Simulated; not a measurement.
# 1T-PtSeTe monolayer in a perpendicular field

Aim: how the 1T-PtSeTe monolayer screens a field along its normal, and what the field does to its bands. A positive field points along +c.

Calculated with an electronic-structure code; plane-wave DFT, PBE-D3(BJ), built-in PAW (set soft_1); PAW set soft_1.

## 1. The structure

The cell holds 3 atoms: 1 Te, 1 Pt and 1 Se. Cell: a = 3.885 Å, b = 3.885 Å, c = 35.632 Å, α = 90.0°, β = 90.0°, γ = 120.0°. Vacuum lies along c.

## 2. Relaxation

The starting cell is a guess, so the in-plane lattice and the atoms are relaxed first, with the slab cut off from its images along the normal.

File input.yaml:

```yaml
crystal:
  lattice:
    - [3.885, 0.0, 0.0]
    - [-1.9425, 3.3645086937, 0.0]
    - [0.0, 0.0, 35.6323254803]
  atoms:
    - { symbol: Te, position: [0.6666666667, 0.3333333333, 0.467272337] }
    - { symbol: Pt, position: [0.0, 0.0, 0.5054884005] }
    - { symbol: Se, position: [0.3333333333, 0.6666666667, 0.532727663] }
  periodic: [true, true, false]
kpoints:
  mp_grid: { grid: [12, 12, 1] }
hamiltonian:
  xc: pbe
  dispersion: d3bj
  pseudopotentials: { kind: paw, paw: { folder: soft_1 } }
scf:
  occupations: { method: fermi_dirac, width: 0.05 }
  convergence: { dr2_threshold: 1.0e-09 }
relax:
  f_tol: 0.004
  max_steps: 90
  cell: {}
output:
  write_potential: true
  write_density: true
  volumetric_format: npy
```

Run with:

```console
$ dft run input.yaml --threads 2 --pin off --max-ram 3072MiB --backend cpu --events-out ev --progress --plain --runs-dir out
```

Numbers of over 12 decimals in the logs are rounded to 6 here.

The program printed:

```text
Warning: relax.cell: scf.convergence.dr2_threshold = 1e-9 eV is looser than the 1.97256488693e-10 eV advised for a relaxation that steers and ends on the stress (1e-10 eV for each atom of the cell: 3, times the square of relax.cell.stress_2d_tol = 0.05 N/m over 12.3 Å (the atoms' height at the walk's start and 5 Å past either face), 4.054e-2 GPa, over a crystal's default 0.05). What an SCF threshold leaves in a stress goes as its square root, and in the free energy as the threshold itself, and one threshold admits the most on a small cell: [figures from the program's tests cut] Set scf.convergence.dr2_threshold to 1.97256488693e-10 eV or tighter. [rest of the remark cut]
Engine: dft, aarch64-unknown-linux-gnu
Pseudopotentials: kind: paw
Pseudopotential: Te, paw, valence charge 16, recommended cutoff 420 eV (normal), soft_1/Te.paw
Pseudopotential: Pt, paw, valence charge 18, recommended cutoff 420 eV (normal), soft_1/Pt.paw
Pseudopotential: Se, paw, valence charge 16, recommended cutoff 420 eV (normal), soft_1/Se.paw
Functional definition: PBE
  parameter kappa = 0.804
  parameter beta = 0.066725
  exchange = pbe_x(kappa = kappa, mu = beta*pi^2/3)
  correlation = pbe_c(beta = beta)
Crystal: 3 atoms, lattice volume = 465.754 Å³
Basis set: ecut = 420 eV, 9203 PW (Γ), exchange–correlation on 54×54×480 points (8 copies of the dense FFT grid, shifted against one another)
Bands: 30, of which v1, the nominal top of the filled ones, is band 25 counted from 1 (24 counted from 0)
Symmetry: 6 space group operations
Space group: P3m1 (ITA 156), of the structure as read, at distance tolerance 7.8e-5 Å
k-points: 19 of 144 (time reversal used)
Non-local potential: Te, projectors of the file, l = 0: 2, l = 1: 2, l = 2: 2, l = 3: 1
Non-local potential: Pt, projectors of the file, l = 0: 3, l = 1: 2, l = 2: 2, l = 3: 1
Non-local potential: Se, projectors of the file, l = 0: 2, l = 1: 2, l = 2: 3, l = 3: 1
PAW form: soft (Blöchl's): semilocal exchange-correlation on the pseudo side does not see the compensation charge
PAW one-centre angular grid: Te, 590 points (default); XC on 64 Gauss nodes
PAW one-centre angular grid: Pt, 590 points (default); XC on 64 Gauss nodes
PAW one-centre angular grid: Se, 590 points (default); XC on 64 Gauss nodes
Initial density: superposition of atomic densities (neutral atoms: chi_scale 0, normalization atom)
Initial wavefunctions: pseudopotential atomic-orbital guess
Functional: x = pbe(κ = 0.804, μ = 0.219515), c = pbe(β = 0.066725)
SCF iter   1: F=—  HF=-24975.996632 eV  |F-HF|=—  |Δ(HF+E_count)|=         —  Δρ=2.55e-2  dr2=3.45e0  ethr=3.10e-3  ⟨swp⟩=16.4  Hψ=4200  notcnv=0
preconditioner: auto → Resta (q_TF=auto, 1.881 Å⁻¹)  ε∞=1.8  [insulator: Δε(μ)=1.037 eV  Ē_g=9.203 eV  σ=0.050 eV  W_gap=1.00  n_scr=38 (ndim 8)  ℏωp=8.1 eV  f_vac=0.819  D(μ)=0.00/eV (n_scr^D=0)  ε∞_Penn≈1.8  vacuum switching on, ρ_ref=6.1e-3 e/Å³]
SCF iter   2: F=—  HF=-24975.870666 eV  |F-HF|=—  |Δ(HF+E_count)|=   1.26e-1  Δρ=1.62e-2  dr2=3.31e0  ethr=3.10e-3  ⟨swp⟩=5.0  Hψ=1651  notcnv=0  defer=4
preconditioner: auto → LDOS  [insulator: Δε(μ)=0.292 eV  Ē_g=9.427 eV  σ=0.050 eV  W_gap=0.89  n_scr=38 (ndim 8)  ℏωp=8.1 eV  f_vac=0.821  D(μ)=0.28/eV (n_scr^D=2)  ε∞_Penn≈1.7  β→1.0]
SCF iter   3: F=—  HF=-24975.396698 eV  |F-HF|=—  |Δ(HF+E_count)|=   4.74e-1  Δρ=4.62e-3  dr2=4.70e-1  ethr=3.10e-3  ⟨swp⟩=4.3  Hψ=1296  notcnv=0  defer=2
SCF iter   4: F=—  HF=-24975.365982 eV  |F-HF|=—  |Δ(HF+E_count)|=   3.07e-2  Δρ=3.28e-3  dr2=1.42e-1  ethr=9.41e-4  ⟨swp⟩=4.8  Hψ=1397  notcnv=0  defer=2
SCF iter   5: F=—  HF=-24975.351170 eV  |F-HF|=—  |Δ(HF+E_count)|=   1.48e-2  Δρ=1.25e-3  dr2=1.75e-2  ethr=2.84e-4  ⟨swp⟩=4.3  Hψ=996  notcnv=0  defer=2
SCF iter   6: F=—  HF=-24975.348928 eV  |F-HF|=—  |Δ(HF+E_count)|=   2.24e-3  Δρ=2.63e-4  dr2=7.53e-4  ethr=3.51e-5  ⟨swp⟩=3.1  Hψ=971  notcnv=0  defer=2
SCF iter   7: F=—  HF=-24975.348885 eV  |F-HF|=—  |Δ(HF+E_count)|=   4.32e-5  Δρ=5.52e-5  dr2=1.54e-5  ethr=1.51e-6  ⟨swp⟩=3.7  Hψ=1286  notcnv=0  defer=2
SCF iter   8: F=—  HF=-24975.348882 eV  |F-HF|=—  |Δ(HF+E_count)|=   2.87e-6  Δρ=1.57e-5  dr2=1.48e-6  ethr=3.09e-8  ⟨swp⟩=4.3  Hψ=1371  notcnv=0  defer=2
SCF iter   9: F=—  HF=-24975.348941 eV  |F-HF|=—  |Δ(HF+E_count)|=   5.86e-5  Δρ=4.39e-6  dr2=9.01e-8  ethr=2.96e-9  ⟨swp⟩=2.8  Hψ=1088  notcnv=0  defer=2
SCF iter  10: F=—  HF=-24975.348941 eV  |F-HF|=—  |Δ(HF+E_count)|=   8.83e-9  Δρ=8.81e-7  dr2=2.80e-9  ethr=1.80e-10  ⟨swp⟩=3.5  Hψ=1266  notcnv=0  defer=3
SCF iter  11: F=-24975.348941 eV  HF=-24975.348941 eV  |F-HF|=1.24e-9  |Δ(HF+E_count)|=   5.69e-9  Δρ=2.86e-7  dr2=5.39e-10  ethr=2.00e-12  ⟨swp⟩=13.4  Hψ=4584  notcnv=0
SCF 1 converged in 11 iterations: F = -24975.348941 eV  dr2 = 5.39e-10
  greatest PAW one-centre occupation: 1.000 electrons in one spin orbital (limit 2), on the Pt atom at site 1 (counted from 0), in its partial waves of l = 0
relax step   1: F+E_penalty+E_count = -24975.34894081 eV  Δ(F+E_penalty+E_count) = +0.000e0 eV  max|allowed force component| = 3.119e0 eV/Å  Δτ_max = 0.0000 Å  P = +5.487 N/m  Ω = 465.754 Å³  fix = [c, alpha, beta]  reactions: c +0.000 N/m  (11 SCF iters, accepted)
Crystal: 3 atoms, lattice volume = 468.845 Å³
Basis set: ecut = 420 eV, 9239 PW (Γ), exchange–correlation on 54×54×480 points (8 copies of the dense FFT grid, shifted against one another)
Initial density: handed on by an earlier stage of this run
Initial wavefunctions: those handed on with the density
iter 1 solved again at ethr=1.25e-4 eV; its pass at ethr=3.10e-3 eV (dr2=6.24e-2 eV) is discarded
SCF iter   1: F=—  HF=-24975.853955 eV  |F-HF|=—  |Δ(HF+E_count)|=         —  Δρ=5.57e-3  dr2=6.40e-2  ethr=1.25e-4  ⟨swp⟩=2.9  Hψ=4131  notcnv=0
preconditioner: auto → Resta (q_TF=auto, 1.879 Å⁻¹)  ε∞=1.8  [insulator: Δε(μ)=1.043 eV  Ē_g=8.759 eV  σ=0.050 eV  W_gap=1.00  n_scr=38 (ndim 8)  ℏωp=8.0 eV  f_vac=0.814  D(μ)=0.00/eV (n_scr^D=0)  ε∞_Penn≈1.8  vacuum switching on, ρ_ref=5.6e-3 e/Å³]
SCF iter   2: F=—  HF=-24975.847508 eV  |F-HF|=—  |Δ(HF+E_count)|=   6.45e-3  Δρ=2.75e-3  dr2=6.55e-2  ethr=1.25e-4  ⟨swp⟩=4.9  Hψ=1441  notcnv=0
SCF iter   3: F=—  HF=-24975.859785 eV  |F-HF|=—  |Δ(HF+E_count)|=   1.23e-2  Δρ=2.43e-3  dr2=2.08e-1  ethr=1.25e-4  ⟨swp⟩=5.3  Hψ=1302  notcnv=0  defer=1  recentre
SCF iter   4: F=—  HF=-24975.843745 eV  |F-HF|=—  |Δ(HF+E_count)|=   1.60e-2  Δρ=6.80e-4  dr2=1.07e-3  ethr=1.25e-4  ⟨swp⟩=4.5  Hψ=1253  notcnv=0  defer=3
SCF iter   5: F=—  HF=-24975.843811 eV  |F-HF|=—  |Δ(HF+E_count)|=   6.64e-5  Δρ=1.66e-4  dr2=1.71e-4  ethr=2.15e-6  ⟨swp⟩=3.8  Hψ=1253  notcnv=0  defer=3
[...]
SCF iter   7: F=—  HF=-24975.850497 eV  |F-HF|=—  |Δ(HF+E_count)|=   5.63e-5  Δρ=3.80e-6  dr2=3.79e-8  ethr=5.23e-10  ⟨swp⟩=3.1  Hψ=1165  notcnv=0
SCF iter   8: F=—  HF=-24975.850497 eV  |F-HF|=—  |Δ(HF+E_count)|=   3.08e-8  Δρ=8.80e-7  dr2=2.92e-9  ethr=7.58e-11  ⟨swp⟩=3.0  Hψ=913  notcnv=0
SCF iter   9: F=-24975.850497 eV  HF=-24975.850497 eV  |F-HF|=1.16e-10  |Δ(HF+E_count)|=   6.56e-9  Δρ=1.57e-7  dr2=8.05e-11  ethr=2.00e-12  ⟨swp⟩=12.4  Hψ=4273  notcnv=0
SCF 3 converged in 9 iterations: F = -24975.850497 eV  dr2 = 8.05e-11
relax step   3: F+E_penalty+E_count = -24975.85049742 eV  Δ(F+E_penalty+E_count) = -6.659e-3 eV  max|allowed force component| = 1.116e-1 eV/Å  Δτ_max = 0.0211 Å  P = -0.794 N/m  Ω = 467.631 Å³  energy of the carried Pulay correction = -8.625e-5 eV  fix = [c, alpha, beta]  reactions: c -0.000 N/m  (9 SCF iters, accepted)
[...]
relax step   4: F+E_penalty+E_count = -24975.86003351 eV  Δ(F+E_penalty+E_count) = -9.536e-3 eV  max|allowed force component| = 8.172e-2 eV/Å  Δτ_max = 0.0338 Å  P = -0.461 N/m  Ω = 459.610 Å³  energy of the carried Pulay correction = +2.848e-4 eV  fix = [c, alpha, beta]  reactions: c -0.000 N/m  (9 SCF iters, accepted)
[...]
relax step   5: F+E_penalty+E_count = -24975.86133349 eV  Δ(F+E_penalty+E_count) = -1.300e-3 eV  max|allowed force component| = 1.484e-2 eV/Å  Δτ_max = 0.0021 Å  P = -0.055 N/m  Ω = 456.750 Å³  energy of the carried Pulay correction = +4.187e-4 eV  fix = [c, alpha, beta]  reactions: c -0.000 N/m  (8 SCF iters, accepted)
[...]
relax step   6: F+E_penalty+E_count = -24975.86136324 eV  Δ(F+E_penalty+E_count) = -2.975e-5 eV  max|allowed force component| = 4.045e-5 eV/Å  Δτ_max = 0.0007 Å  P = +0.001 N/m  Ω = 456.529 Å³  energy of the carried Pulay correction = +4.291e-4 eV  fix = [c, alpha, beta]  reactions: c +0.000 N/m  (7 SCF iters, accepted)
Initial wavefunctions: pseudopotential atomic-orbital guess (no wavefunctions were taken with the density)
iter 1 solved again at ethr=2.02e-6 eV; its pass at ethr=3.10e-3 eV (dr2=1.01e-3 eV) is discarded
SCF iter   1: F=—  HF=-24975.860939 eV  |F-HF|=—  |Δ(HF+E_count)|=         —  Δρ=1.61e-5  dr2=2.98e-7  ethr=2.02e-6  ⟨swp⟩=6.1  Hψ=6295  notcnv=0
eigensolver tolerance schedule: the retry pair's looser diagonalisation over-reported the residual by 3392.57 of it (diagonalisation noise at an unbounded share of the residual, at the tolerance the schedule requests for it); recorded, not acted on — ethr = c·dr2/N_el stays at c = 1.0e-1
preconditioner: auto → Resta (q_TF=auto, 1.887 Å⁻¹)  ε∞=1.9  [insulator: Δε(μ)=0.964 eV  Ē_g=8.756 eV  σ=0.050 eV  W_gap=1.00  n_scr=26 (ndim 8)  ℏωp=8.2 eV  f_vac=0.812  D(μ)=0.00/eV (n_scr^D=0)  ε∞_Penn≈1.9  vacuum switching on, ρ_ref=5.6e-3 e/Å³]
SCF iter   2: F=—  HF=-24975.860994 eV  |F-HF|=—  |Δ(HF+E_count)|=   5.55e-5  Δρ=7.26e-6  dr2=8.63e-8  ethr=5.95e-10  ⟨swp⟩=5.1  Hψ=1797  notcnv=0
SCF iter   3: F=—  HF=-24975.860994 eV  |F-HF|=—  |Δ(HF+E_count)|=   4.41e-8  Δρ=4.01e-6  dr2=2.30e-7  ethr=1.73e-10  ⟨swp⟩=3.8  Hψ=1224  notcnv=0  recentre
SCF iter   4: F=—  HF=-24975.860994 eV  |F-HF|=—  |Δ(HF+E_count)|=   2.93e-9  Δρ=2.52e-6  dr2=1.20e-7  ethr=1.73e-10  ⟨swp⟩=2.5  Hψ=781  notcnv=0
SCF iter   5: F=—  HF=-24975.860994 eV  |F-HF|=—  |Δ(HF+E_count)|=   3.71e-9  Δρ=8.79e-7  dr2=4.19e-9  ethr=1.73e-10  ⟨swp⟩=2.2  Hψ=768  notcnv=0
iter 6 met the thresholds in force, and the SCF goes on: an eigenvalue changes by 1.11 meV, over its tolerance of 1.04 meV (output.eigenvalues, Limitations)
SCF iter   6: F=-24975.860994 eV  HF=-24975.860994 eV  |F-HF|=9.24e-10  |Δ(HF+E_count)|=  2.84e-10  Δρ=3.74e-7  dr2=2.08e-10  ethr=2.00e-12  ⟨swp⟩=15.7  Hψ=5083  notcnv=0
SCF iter   7: F=-24975.860994 eV  HF=-24975.860994 eV  |F-HF|=1.46e-10  |Δ(HF+E_count)|=   1.00e-9  Δρ=7.48e-8  dr2=1.56e-11  ethr=1.00e-12  ⟨swp⟩=8.6  Hψ=3749  notcnv=0
SCF 7 converged in 7 iterations: F = -24975.860994 eV  dr2 = 1.56e-11
relax step   7: F+E_penalty+E_count = -24975.86099418 eV  Δ(F+E_penalty+E_count) = +3.691e-4 eV  max|allowed force component| = 1.526e-4 eV/Å  Δτ_max = 0.0000 Å  P = -0.002 N/m  Ω = 456.529 Å³  fix = [c, alpha, beta]  reactions: c -0.000 N/m  stress off target by 2.15e-3 N/m on what of the cell is left free  SCF on the basis re-selected at this cell (its energy is not comparable with the rows above)  (7 SCF iters)
basis re-selected at this cell: Δ(F+E_penalty+E_count) = +3.691e-4 eV, ΔP = -0.003 N/m vs the last step (what re-selecting the basis moved, of the pressure what is left beyond the Pulay correction that the steps carried, after the strain that the cell walked since its last selection, with what the two solves' SCF thresholds leave and, on support functions, any second-order correction that the steps lacked; it is no m [...]
WARN: The output density's exchange-correlation potential varies sharply where the density is thin. Do not read a vacuum level from v_tot or v_xc, or from such a field of the output density. On a cell that repeats whose density bears no net charge and no dipole along the vacuum's axis use v_es (v_loc + v_h of the components); under efield.dipole_correction with no amplitude use v_es + v_field, which holds any externa [...]
SCF converged after 7 iterations
an eigenvalue changed by more than its tolerance at an iteration that met the thresholds in force, so the SCF went on 1 time: the last check found none over its tolerance
Free energy (F): -24975.860994 eV
Harris-Foulkes:  -24975.860994 eV  (|F-HF|=1.46e-10)
Internal energy: -24975.860984 eV  (E = F + TS)
E sigma→0 (E₀):  -24975.860989 eV
Entropy (-TS):   -0.000010 eV (-0.003 meV/atom)
Fermi energy:    -4.696386 eV
--- Per-component energies (eV) ---
  E_band       = -1720.188672
  E_kinetic    = 878.789918
  E_local      = -139132.453802  (includes V_loc(G=0)·N_el)
  E_nonlocal   = -84.663737
  E_hartree    = 68992.148482
  E_xc         = -439.534648
  E_vxc        = -463.170718  (∫ρ·V_xc dr)
  E_paw        = -16285.777810  (= ΣΔE_a)
  E_vpaw       = -902.987900  (= ΣTr[D̂ρ^β])
  E_aug_tail   = 0.000817  (compensation charges beyond the density's cutoff)
  E_ewald      = 61096.594184
  E_disp       = -0.964388  (pairwise vdW)
  E_smearing   = -0.000010  (= −TS)
  E_closure    = -0.000000  (closes the sum)
  Σ components = -24975.860994   (vs F -24975.860994, Δ=0.00e0)
--- Forces (eV/Å), atoms counted from 1 ---
  atom   1  Te    -0.00000000     0.00000000    -0.00010637
  atom   2  Pt     0.00000000     0.00000000    -0.00004585
  atom   3  Se    -0.00000000     0.00000000     0.00015284
  max |Σ_I F_I| component: 6.21e-7 eV/Å
--- 2D stress c σ (N/m, compression-positive) ---
       -0.002145      -0.000000      -0.000000
       -0.000000      -0.002145      -0.000000
       -0.000000      -0.000000      -0.000000
  P = ½ c Tr σ = -0.0021 N/m
--- Band table (eV; the first three rows and the last of 19) ---
  k-point 0: bands = [... 21 lower, -6.9367, -5.8147, -5.1556, -5.1556, -2.4558, -2.4558, -1.3505, -0.3918, ... 1 higher]
  k-point 1: bands = [... 21 lower, -7.0722, -5.7492, -5.3091, -5.1860, -2.9973, -2.5804, -1.1262, -0.2244, ... 1 higher]
  k-point 2: bands = [... 21 lower, -7.4251, -5.7763, -5.3969, -5.3389, -3.8736, -2.7985, -0.6905, 0.0943, ... 1 higher]
  k-point 18: bands = [... 21 lower, -8.1186, -7.5096, -6.6125, -6.4393, -4.1872, -3.4298, -0.2074, 1.5917, ... 1 higher]
  the weakly bound empty levels are not read free of the cell's end (no_gap_told)
--- Relaxed structure (6 steps of the walk, 6 accepted, 1 SCFs on fresh bases) ---
  F+E_penalty+E_count = -24975.86099418 eV   max|allowed force component| = 1.526e-4 eV/Å   (the final SCF, on the basis selected at the relaxed cell)
  cell:  # Å, volume = 456.5288 Å³
    - [3.846331, 0, 0]
    - [-1.923166, 3.331020, 0]
    - [0, 0, 35.6323254803]
  atoms:
    - { symbol: Te, position: [0.666667, 0.333333, 0.462905] }
    - { symbol: Pt, position: [-1.6897561507299573e-18, 0, 0.502999] }
    - { symbol: Se, position: [0.333333, 0.666667, 0.539584] }
```

It took 80 s on 2 threads of Arm Neoverse V2, shared host; peak memory 0.74 GiB.

Relaxation path:

```csv
step,energy less that of the first step (eV),largest force component (eV/Å),volume (Å³)
1,0.0000,3.1187,465.75
2,-0.4949,0.2982,468.84
3,-0.5016,0.1116,467.63
4,-0.5111,0.0817,459.61
5,-0.5124,0.0148,456.75
6,-0.5124,0.0000,456.53
7*,-0.5121,0.0002,456.53
```

Relaxation steps marked * repeat the geometry before them on a plane-wave basis chosen anew for their cell, so energy and pressure can jump there.

The run keeps the 6 symmetry operations that it works with, so distortions that break them were not tested.

```csv
cell as run,before,after,change
a (Å),3.885,3.846,-1.0 %
b (Å),3.885,3.846,-1.0 %
```

The atoms that moved most (Å, along periodic axes as changes of fractional coordinates times the final cell, across vacuum about the mean position):

```csv
atom,dx,dy,dz,length
Se3,0.000,0.000,0.244,0.244
Te1,0.000,0.000,-0.156,0.156
Pt2,0.000,0.000,-0.089,0.089
```

The relaxed structure:

```xyz
3
Lattice="3.8463 0.0000 0.0000 -1.9232 3.3310 0.0000 0.0000 0.0000 35.6323" Properties=species:S:1:pos:R:3
Te    1.9232    1.1103   16.4944
Pt    0.0000    0.0000   17.9230
Se    0.0000    2.2207   19.2267
```

The lattice constant a goes from 3.885 to 3.846 Å.

(Continued in part 2 of 2.)

[Logs are printed without paths, hosts, clocks, repeated set-up lines and the standing remarks that a program may print on its own settings, such as how far it seeks lower states.]

[Hosts, paths, dates, database ids (printed as entryN), source tags and the programs' standing remarks are cut or masked in the printed files.]

[Maps of the electrostatic potential energy from the program leave out the sawtooth potential of an applied field or a dipole correction, so their vacuum need not be flat; planar profiles and work functions include it.]
